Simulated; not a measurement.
# 1T-NiI2 monolayer in a perpendicular field

Aim: how the 1T-NiI2 monolayer screens a field along its normal, and what the field does to its bands. A positive field points along +c.

Calculated with an electronic-structure code; plane-wave DFT, PBE-D3(BJ), built-in PAW.

## Step 1: The starting structure

The cell holds 3 atoms: 2 I and 1 Ni. Its edges and angles: a = 3.970 Å, b = 3.970 Å, c = 35.803 Å, α = 90.0°, β = 90.0°, γ = 120.0°. Vacuum lies along c.

## Step 2: Relaxation

The starting cell is a guess, so the in-plane lattice and the atoms are relaxed first, with the slab cut off from its images along the normal.

input.yaml

```yaml
crystal:
  lattice:
    - [3.97, 0.0, 0.0]
    - [-1.985, 3.438120853, 0.0]
    - [0.0, 0.0, 35.8034231151]
  atoms:
    - { symbol: I, position: [0.6666666667, 0.3333333333, 0.4664358474] }
    - { symbol: Ni, position: [0.0, 0.0, 0.5], spin: 2.0 }
    - { symbol: I, position: [0.3333333333, 0.6666666667, 0.5335641526] }
  periodic: [true, true, false]
magnetization:
  spin_polarized: true
kpoints:
  mp_grid: { grid: [12, 12, 1] }
hamiltonian:
  xc: pbe
  dispersion: d3bj
scf:
  occupations: { method: fermi_dirac, width: 0.05 }
  convergence: { dr2_threshold: 1.0e-09 }
relax:
  f_tol: 0.004
  max_steps: 90
  cell: {}
output:
  write_potential: true
  write_density: true
  volumetric_format: npy
```

The run is started by

```console
$ dft run input.yaml --threads 2 --pin off --max-ram 3072MiB --backend cpu --events-out ev --progress --plain --runs-dir out
```

Numbers of over 12 decimals in the logs are rounded to 6 here.

Output:

```text
Warning: relax.cell: scf.convergence.dr2_threshold = 1e-9 eV is looser than the 1.95001582992e-10 eV advised for a relaxation that steers and ends on the stress (1e-10 eV for each atom of the cell: 3, times the square of relax.cell.stress_2d_tol = 0.05 N/m over 12.4 Å (the atoms' height at the walk's start and 5 Å past either face), 4.031e-2 GPa, over a crystal's default 0.05). What an SCF threshold leaves in a stress goes as its square root, and in the free energy as the threshold itself, and one threshold admits the most on a small cell: [figures from the program's tests cut] Set scf.convergence.dr2_threshold to 1.95001582992e-10 eV or tighter. [rest of the remark cut]
Engine: dft, x86_64-unknown-linux-gnu
Pseudopotentials: kind: paw
Pseudopotential: I, paw, valence charge 17, recommended cutoff 420 eV (normal), I.paw
Pseudopotential: Ni, paw, valence charge 18, recommended cutoff 420 eV (normal), Ni.paw
Functional definition: PBE
  parameter kappa = 0.804
  parameter beta = 0.066725
  exchange = pbe_x(kappa = kappa, mu = beta*pi^2/3)
  correlation = pbe_c(beta = beta)
Crystal: 3 atoms, lattice volume = 488.693 Å³
Basis set: ecut = 420 eV, 9659 PW (Γ), exchange–correlation on 54×54×480 points (8 copies of the dense FFT grid, shifted against one another)
Bands: 33, of which v1, the nominal top of the filled ones, is band 26 counted from 1 (25 counted from 0)
Symmetry: 12 space group operations
Space group: P-3m1 (ITA 164), of the structure as read, at distance tolerance 7.9e-5 Å
Magnetic group: BNS 164.85 (UNI 1315), of the structure as read, at distance tolerance 7.9e-5 Å
k-points: 19 of 144
Non-local potential: I, projectors of the file, l = 0: 2, l = 1: 2, l = 2: 2, l = 3: 2
Non-local potential: Ni, projectors of the file, l = 0: 3, l = 1: 2, l = 2: 3, l = 3: 1
PAW form: soft (Blöchl's): semilocal exchange-correlation on the pseudo side does not see the compensation charge
PAW one-centre angular grid: I, 590 points (default); XC on 64 Gauss nodes
PAW one-centre angular grid: Ni, 590 points (default); XC on 64 Gauss nodes
Initial density: superposition of atomic densities (neutral atoms: chi_scale 0, normalization atom)
Starting moments: Σ|m| = 2 μB on 1 of 3 sites
Initial wavefunctions: pseudopotential atomic-orbital guess
Functional: x = pbe(κ = 0.804, μ = 0.219515), c = pbe(β = 0.066725)
iter 1 solved again at ethr=1.28e-3 eV; its pass at ethr=3.10e-3 eV (dr2=6.67e-1 eV) is discarded
SCF iter   1: F=—  HF=-20863.980337 eV  |F-HF|=—  |Δ(HF+E_count)|=         —  Δρ=1.76e-2 (↑5.09e-3 ↓1.76e-2)  dr2=6.72e-1  dr2_m=4.75e-1  M=2.000 μB ∫|m|=2.033 μB  β_m=0.30  ethr=1.28e-3  ⟨swp⟩=1.9  Hψ=11852  notcnv=0
Mixer restart at iter 1: flushing history
preconditioner: auto → Resta (q_TF=auto, 1.878 Å⁻¹)  ε∞=1.7  [insulator: Δε(μ)=0.599 eV  Ē_g=9.733 eV  σ=0.050 eV  W_gap=0.99  n_scr=50 (ndim 8)  ℏωp=8.2 eV  f_vac=0.818  D(μ)=0.01/eV (n_scr^D=0)  ε∞_Penn≈1.7  vacuum switching on, ρ_ref=6.9e-3 e/Å³]
spin=Collinear: Resta preconditioning applied to the charge; magnetization (m = ρ↑ − ρ↓) channel mixes plain (no charge-response kernel on spin).
SCF iter   2: F=—  HF=-20864.888346 eV  |F-HF|=—  |Δ(HF+E_count)|=   9.08e-1  Δρ=1.14e-2 (↑5.90e-3 ↓1.14e-2)  dr2=1.48e-1  dr2_m=2.73e-1  M=1.999 μB ∫|m|=2.043 μB  β_m=0.53  ethr=1.28e-3  ⟨swp⟩=4.6  Hψ=2539  notcnv=0  defer=10
SCF iter   3: F=—  HF=-20865.821190 eV  |F-HF|=—  |Δ(HF+E_count)|=         —  Δρ=1.73e-2 (↑1.71e-3 ↓1.73e-2)  dr2=1.39e0  dr2_m=2.93e-1  M=1.945 μB ∫|m|=2.001 μB  β_m=0.53  ethr=2.85e-4  ⟨swp⟩=3.5  Hψ=2664  notcnv=0  defer=71
SCF iter   4: F=—  HF=-20865.949898 eV  |F-HF|=—  |Δ(HF+E_count)|=   1.29e-1  Δρ=6.09e-3 (↑4.16e-3 ↓6.09e-3)  dr2=3.05e-1  dr2_m=1.04e-2  M=1.990 μB ∫|m|=2.082 μB  β_m=0.51  ethr=2.85e-4  ⟨swp⟩=5.6  Hψ=3546  notcnv=0  defer=72
SCF iter   5: F=—  HF=-20865.967038 eV  |F-HF|=—  |Δ(HF+E_count)|=   1.71e-2  Δρ=2.59e-3 (↑3.42e-4 ↓2.59e-3)  dr2=2.26e-2  dr2_m=7.89e-3  M=1.977 μB ∫|m|=2.059 μB  β_m=0.50  ethr=2.85e-4  ⟨swp⟩=4.1  Hψ=3317  notcnv=0  defer=72
SCF iter   6: F=—  HF=-20865.965210 eV  |F-HF|=—  |Δ(HF+E_count)|=   1.83e-3  Δρ=1.36e-3 (↑2.95e-4 ↓1.36e-3)  dr2=4.94e-3  dr2_m=2.92e-3  M=1.976 μB ∫|m|=2.060 μB  β_m=0.63  ethr=4.35e-5  ⟨swp⟩=2.5  Hψ=1717  notcnv=0  defer=72
SCF iter   7: F=—  HF=-20865.965570 eV  |F-HF|=—  |Δ(HF+E_count)|=   3.60e-4  Δρ=4.75e-4 (↑5.69e-5 ↓4.75e-4)  dr2=6.86e-4  dr2_m=3.10e-4  M=1.975 μB ∫|m|=2.060 μB  β_m=0.79  ethr=9.50e-6  ⟨swp⟩=2.7  Hψ=1807  notcnv=0  defer=72
SCF iter   8: F=—  HF=-20865.965525 eV  |F-HF|=—  |Δ(HF+E_count)|=   4.53e-5  Δρ=6.16e-5 (↑4.64e-5 ↓6.16e-5)  dr2=4.82e-5  dr2_m=7.91e-7  M=1.975 μB ∫|m|=2.061 μB  β_m=0.81  ethr=1.32e-6  ⟨swp⟩=3.1  Hψ=2277  notcnv=0  defer=72
SCF iter   9: F=—  HF=-20865.965525 eV  |F-HF|=—  |Δ(HF+E_count)|=   6.48e-7  Δρ=1.20e-5 (↑1.20e-5 ↓7.07e-6)  dr2=2.31e-6  dr2_m=1.80e-7  M=1.975 μB ∫|m|=2.060 μB  β_m=0.69  ethr=9.28e-8  ⟨swp⟩=3.1  Hψ=2117  notcnv=0  defer=72
SCF iter  10: F=—  HF=-20865.965525 eV  |F-HF|=—  |Δ(HF+E_count)|=   7.33e-7  Δρ=4.35e-6 (↑4.35e-6 ↓1.54e-6)  dr2=7.53e-8  dr2_m=3.06e-8  M=1.975 μB ∫|m|=2.060 μB  β_m=0.84  ethr=4.45e-9  ⟨swp⟩=4.0  Hψ=2920  notcnv=0  defer=72
SCF iter  11: F=—  HF=-20865.965525 eV  |F-HF|=—  |Δ(HF+E_count)|=  6.37e-10  Δρ=1.18e-6 (↑5.30e-7 ↓1.18e-6)  dr2=6.28e-9  dr2_m=2.65e-9  M=1.975 μB ∫|m|=2.060 μB  β_m=0.85  ethr=1.45e-10  ⟨swp⟩=3.1  Hψ=2628  notcnv=0  defer=72
SCF iter  12: F=—  HF=-20865.965525 eV  |F-HF|=—  |Δ(HF+E_count)|=   1.95e-9  Δρ=1.06e-7 (↑7.32e-8 ↓1.06e-7)  dr2=5.67e-11  dr2_m=2.48e-11  M=1.975 μB ∫|m|=2.060 μB  β_m=0.88  ethr=1.21e-11  ⟨swp⟩=3.8  Hψ=2815  notcnv=0  defer=72
SCF iter  13: F=-20865.965525 eV  HF=-20865.965525 eV  |F-HF|=7.28e-11  |Δ(HF+E_count)|=  4.73e-11  Δρ=3.28e-8 (↑3.07e-8 ↓3.28e-8)  dr2=1.11e-11  dr2_m=5.52e-13  M=1.975 μB ∫|m|=2.060 μB  ethr=1.00e-12  ⟨swp⟩=7.9  Hψ=7895  notcnv=0
SCF 1 converged in 13 iterations: F = -20865.965525 eV  dr2 = 1.11e-11
  greatest PAW one-centre occupation: 1.002 electrons in one spin orbital (limit 2), on the Ni atom at site 1 (counted from 0), in its partial waves of l = 1
relax step   1: F+E_penalty+E_count = -20865.96552472 eV  Δ(F+E_penalty+E_count) = +0.000e0 eV  max|allowed force component| = 2.693e0 eV/Å  Δτ_max = 0.0000 Å  P = +3.979 N/m  Ω = 488.693 Å³  fix = [c, alpha, beta]  reactions: c +0.000 N/m  (13 SCF iters, accepted)
Crystal: 3 atoms, lattice volume = 490.599 Å³
Basis set: ecut = 420 eV, 9719 PW (Γ), exchange–correlation on 54×54×480 points (8 copies of the dense FFT grid, shifted against one another)
[...]
relax step   7: F+E_penalty+E_count = -20866.69737260 eV  Δ(F+E_penalty+E_count) = -5.235e-6 eV  max|allowed force component| = 4.611e-5 eV/Å  Δτ_max = 0.0008 Å  P = -0.000 N/m  Ω = 472.884 Å³  energy of the carried Pulay correction = +5.302e-4 eV  fix = [c, alpha, beta]  reactions: c -0.000 N/m  (8 SCF iters, accepted)
Initial wavefunctions: pseudopotential atomic-orbital guess (no wavefunctions were taken with the density)
iter 1 solved again at ethr=2.84e-6 eV; its pass at ethr=3.10e-3 eV (dr2=1.48e-3 eV) is discarded
SCF iter   1: F=—  HF=-20866.696765 eV  |F-HF|=—  |Δ(HF+E_count)|=         —  Δρ=2.57e-5 (↑7.47e-6 ↓2.57e-5)  dr2=3.91e-6  dr2_m=5.16e-7  M=1.993 μB ∫|m|=2.082 μB  β_m=0.65  ethr=2.84e-6  ⟨swp⟩=4.5  Hψ=13680  notcnv=0
eigensolver tolerance schedule: the retry pair's looser diagonalisation over-reported the residual by 376.52 of it (diagonalisation noise at 0.53 of the residual, at the tolerance the schedule requests for it); recorded, not acted on — ethr = c·dr2/N_el stays at c = 1.0e-1
preconditioner: auto → Resta (q_TF=auto, 1.888 Å⁻¹)  ε∞=1.8  [insulator: Δε(μ)=0.286 eV  Ē_g=9.249 eV  σ=0.050 eV  W_gap=0.87  n_scr=38 (ndim 8)  ℏωp=8.4 eV  f_vac=0.803  D(μ)=0.14/eV (n_scr^D=2)  ε∞_Penn≈1.8  vacuum switching on, ρ_ref=6.2e-3 e/Å³]
spin=Collinear: Resta preconditioning applied to the charge; magnetization (m = ρ↑ − ρ↓) channel mixes plain (no charge-response kernel on spin).
SCF iter   2: F=—  HF=-20866.696799 eV  |F-HF|=—  |Δ(HF+E_count)|=   3.36e-5  Δρ=7.91e-6 (↑7.91e-6 ↓5.23e-6)  dr2=7.77e-7  dr2_m=1.51e-8  M=1.993 μB ∫|m|=2.082 μB  β_m=0.48  ethr=7.52e-9  ⟨swp⟩=3.9  Hψ=2886  notcnv=0
SCF iter   3: F=—  HF=-20866.696800 eV  |F-HF|=—  |Δ(HF+E_count)|=   9.93e-7  Δρ=7.18e-6 (↑7.18e-6 ↓6.79e-6)  dr2=4.83e-7  dr2_m=1.48e-9  M=1.993 μB ∫|m|=2.082 μB  β_m=0.43  ethr=1.50e-9  ⟨swp⟩=3.0  Hψ=2622  notcnv=0
SCF iter   4: F=—  HF=-20866.696799 eV  |F-HF|=—  |Δ(HF+E_count)|=   1.42e-7  Δρ=4.71e-6 (↑8.47e-7 ↓4.71e-6)  dr2=1.24e-7  dr2_m=2.53e-8  M=1.993 μB ∫|m|=2.082 μB  β_m=0.50  ethr=9.29e-10  ⟨swp⟩=3.2  Hψ=2152  notcnv=0
SCF iter   5: F=—  HF=-20866.696800 eV  |F-HF|=—  |Δ(HF+E_count)|=   3.16e-7  Δρ=4.03e-6 (↑1.35e-6 ↓4.03e-6)  dr2=6.73e-8  dr2_m=2.89e-8  M=1.993 μB ∫|m|=2.082 μB  β_m=0.75  ethr=2.39e-10  ⟨swp⟩=2.9  Hψ=2079  notcnv=0
SCF iter   6: F=—  HF=-20866.696800 eV  |F-HF|=—  |Δ(HF+E_count)|=   4.36e-7  Δρ=1.84e-6 (↑7.95e-7 ↓1.84e-6)  dr2=2.23e-8  dr2_m=4.15e-9  M=1.993 μB ∫|m|=2.082 μB  β_m=0.73  ethr=1.29e-10  ⟨swp⟩=3.7  Hψ=2753  notcnv=0
SCF iter   7: F=—  HF=-20866.696800 eV  |F-HF|=—  |Δ(HF+E_count)|=   3.72e-8  Δρ=1.28e-6 (↑1.61e-7 ↓1.28e-6)  dr2=9.81e-9  dr2_m=1.67e-9  M=1.993 μB ∫|m|=2.082 μB  β_m=0.72  ethr=4.28e-11  ⟨swp⟩=3.9  Hψ=2850  notcnv=0
SCF iter   8: F=—  HF=-20866.696800 eV  |F-HF|=—  |Δ(HF+E_count)|=   4.01e-8  Δρ=6.55e-7 (↑5.13e-8 ↓6.55e-7)  dr2=2.42e-9  dr2_m=4.30e-10  M=1.993 μB ∫|m|=2.082 μB  β_m=0.83  ethr=1.89e-11  ⟨swp⟩=3.1  Hψ=2474  notcnv=0
SCF iter   9: F=—  HF=-20866.696800 eV  |F-HF|=—  |Δ(HF+E_count)|=   8.04e-9  Δρ=1.69e-7 (↑9.76e-9 ↓1.69e-7)  dr2=1.48e-10  dr2_m=2.93e-11  M=1.993 μB ∫|m|=2.082 μB  β_m=0.89  ethr=4.66e-12  ⟨swp⟩=3.4  Hψ=2744  notcnv=0
SCF iter  10: F=-20866.696800 eV  HF=-20866.696800 eV  |F-HF|=1.16e-10  |Δ(HF+E_count)|=  2.40e-10  Δρ=2.35e-8 (↑2.81e-9 ↓2.35e-8)  dr2=3.43e-12  dr2_m=4.83e-13  M=1.993 μB ∫|m|=2.082 μB  ethr=1.00e-12  ⟨swp⟩=19.9  Hψ=9840  notcnv=0
SCF 8 converged in 10 iterations: F = -20866.696800 eV  dr2 = 3.43e-12
relax step   8: F+E_penalty+E_count = -20866.69680014 eV  Δ(F+E_penalty+E_count) = +5.725e-4 eV  max|allowed force component| = 7.210e-5 eV/Å  Δτ_max = 0.0000 Å  P = +0.003 N/m  Ω = 472.884 Å³  fix = [c, alpha, beta]  reactions: c +0.000 N/m  stress off target by 2.82e-3 N/m on what of the cell is left free  SCF on the basis re-selected at this cell (its energy is not comparable with the rows above)  (10 SCF iters)
basis re-selected at this cell: Δ(F+E_penalty+E_count) = +5.725e-4 eV, ΔP = +0.003 N/m vs the last step (what re-selecting the basis moved, of the pressure what is left beyond the Pulay correction that the steps carried, after the strain that the cell walked since its last selection, with what the two solves' SCF thresholds leave and, on support functions, any second-order correction that the steps lacked; it is no m [...]
WARN: The output density's exchange-correlation potential varies sharply where the density is thin. Do not read a vacuum level from v_tot or v_xc, or from such a field of the output density. On a cell that repeats whose density bears no net charge and no dipole along the vacuum's axis use v_es (v_loc + v_h of the components); under efield.dipole_correction with no amplitude use v_es + v_field, which holds any externa [...]
SCF converged after 10 iterations
Magnetization: 1.9928 μB (26.9964 up, 25.0036 down)
Absolute magnetization: 2.0831 μB (∫|ρ↑−ρ↓|, with the PAW one-centre terms)
Spin contamination: 0.0045 ħ² per cell (⟨S²⟩ above its minimum at these occupations)
Per-site moments (μB) at R_I (Å): [(0.224199, 1.120890), (1.258930, 1.120890), (0.224199, 1.120890)]
Free energy (F): -20866.696800 eV
Harris-Foulkes:  -20866.696800 eV  (|F-HF|=1.16e-10)
Internal energy: -20866.695015 eV  (E = F + TS)
E sigma→0 (E₀):  -20866.695908 eV
Entropy (-TS):   -0.001785 eV (-0.595 meV/atom)
Fermi energy:    -4.995044 eV
--- Per-component energies (eV) ---
  E_band       = -1856.268421
  E_kinetic    = 657.595232
  E_local      = -145828.734614  (includes V_loc(G=0)·N_el)
  E_nonlocal   = 461.609482
  E_hartree    = 72292.059513
  E_xc         = -338.541210
  E_vxc        = -363.344033  (∫ρ·V_xc dr)
  E_paw        = -11267.658865  (= ΣΔE_a)
  E_vpaw       = -1367.514224  (= ΣTr[D̂ρ^β])
  E_aug_tail   = 0.000475  (compensation charges beyond the density's cutoff)
  E_ewald      = 63157.767356
  E_disp       = -0.792383  (pairwise vdW)
  E_smearing   = -0.001785  (= −TS)
  E_closure    = 0.000000  (closes the sum)
  Σ components = -20866.696800   (vs F -20866.696800, Δ=0.00e0)
--- Forces (eV/Å), atoms counted from 1 ---
  atom   1  I      0.00000000     0.00000000    -0.00007210
  atom   2  Ni    -0.00000000    -0.00000000     0.00000000
  atom   3  I     -0.00000000    -0.00000000     0.00007210
  max |Σ_I F_I| component: 1.36e-20 eV/Å
--- 2D stress c σ (N/m, compression-positive) ---
        0.002818       0.000000       0.000000
       -0.000000       0.002818       0.000000
        0.000000       0.000000       0.000000
  P = ½ c Tr σ = 0.0028 N/m
--- Band table (eV; the first three rows and the last of 38) ---
  k-point 0 ↑: bands = [... 22 lower, -6.9387, -6.0200, -6.0200, -5.1070, -5.1070, -1.4355, -0.6683, -0.4519, ... 3 higher]
  k-point 1 ↑: bands = [... 22 lower, -6.8507, -6.2711, -6.0833, -5.4033, -5.1509, -1.1861, -0.3873, -0.2972, ... 3 higher]
  k-point 2 ↑: bands = [... 22 lower, -6.7028, -6.5933, -6.2695, -5.9735, -5.2392, -0.7577, -0.4630, -0.1887, ... 3 higher]
  k-point 18 ↓: bands = [... 22 lower, -6.4809, -6.2023, -6.2023, -4.6434, -4.6434, -1.0832, 1.1303, 1.1303, ... 3 higher]
  the weakly bound empty levels are not read free of the cell's end (no_gap_told)
--- Relaxed structure (7 steps of the walk, 7 accepted, 1 SCFs on fresh bases) ---
  F+E_penalty+E_count = -20866.69680014 eV   max|allowed force component| = 7.210e-5 eV/Å   (the final SCF, on the basis selected at the relaxed cell)
  cell:  # Å, volume = 472.8839 Å³
    - [3.905258, 0.0, 0]
    - [-1.952629, 3.382052, 0]
    - [0, 0, 35.8034231151]
  atoms:
    - { symbol: I, position: [0.666667, 0.333333, 0.457641] }
    - { symbol: Ni, position: [0, 0, 0.500000] }
    - { symbol: I, position: [0.333333, 0.666667, 0.542359] }
```

Run time: 2.8 min. Hardware: 2 threads of Intel Xeon Platinum 8259CL at 2.50GHz (Skylake/Cascade Lake), shared host; peak memory 1.1 GiB; 5.5 min of CPU time.

Relaxation path:

```
step  energy less that of the first step (eV)  largest force component (eV/Å)  volume (Å³)
   1                                   0.0000                          2.6932       488.69
   2                                  -0.6484                          0.7148       490.60
   3                                  -0.7235                          0.1547       482.18
   4                                  -0.7311                          0.0067       476.17
   5                                  -0.7317                          0.0158       473.99
   6                                  -0.7318                          0.0052       472.92
   7                                  -0.7318                          0.0000       472.88
  8*                                  -0.7313                          0.0001       472.88
```

Relaxation steps marked * repeat the geometry before them on a plane-wave basis chosen anew for their cell, so energy and pressure can jump there.

The run keeps the 12 symmetry operations that it works with, so distortions that break them were not tested.

```
cell as run  before  after  change
      a (Å)   3.970  3.905  -1.6 %
      b (Å)   3.970  3.905  -1.6 %
```

The atoms that moved most (Å, along periodic axes as changes of fractional coordinates times the final cell, across vacuum about the mean position):

```
atom     dx     dy      dz  length
  I3  0.000  0.000   0.315   0.315
  I1  0.000  0.000  -0.315   0.315
```

The relaxed structure:

```cif
data_structure
_symmetry_space_group_name_H-M 'P 1'
_symmetry_Int_Tables_number 1
_cell_length_a 3.9053
_cell_length_b 3.9053
_cell_length_c 35.8034
_cell_angle_alpha 90.000
_cell_angle_beta 90.000
_cell_angle_gamma 120.000
_cell_volume 472.88
loop_
_atom_site_label
_atom_site_type_symbol
_atom_site_fract_x
_atom_site_fract_y
_atom_site_fract_z
_atom_site_occupancy
I1 I 0.66667 0.33333 0.45764 1
Ni2 Ni 0.00000 0.00000 0.50000 1
I3 I 0.33333 0.66667 0.54236 1
```

Numbers from this step:

| Property | Result |
| --- | --- |
| energy at zero smearing | -20866.6959 eV |
| total moment | 1.993 μB |
| site moments | 0.2242, 1.259, 0.2242 μB |

Site moment by atom:

```
atom  site moment (μB)
  I1              0.22
 Ni2              1.26
  I3              0.22
```

The lattice constant a goes from 3.970 to 3.905 Å.

(Continued in part 2 of 3.)

[Logs are printed without paths, hosts, clocks, repeated set-up lines and the standing remarks that a program may print on its own settings, such as how far it seeks lower states.]

[Hosts, paths, dates, database ids (printed as entryN), source tags and the programs' standing remarks are cut or masked in the printed files.]

[Maps of the electrostatic potential energy from the program leave out the sawtooth potential of an applied field or a dipole correction, so their vacuum need not be flat; planar profiles and work functions include it.]
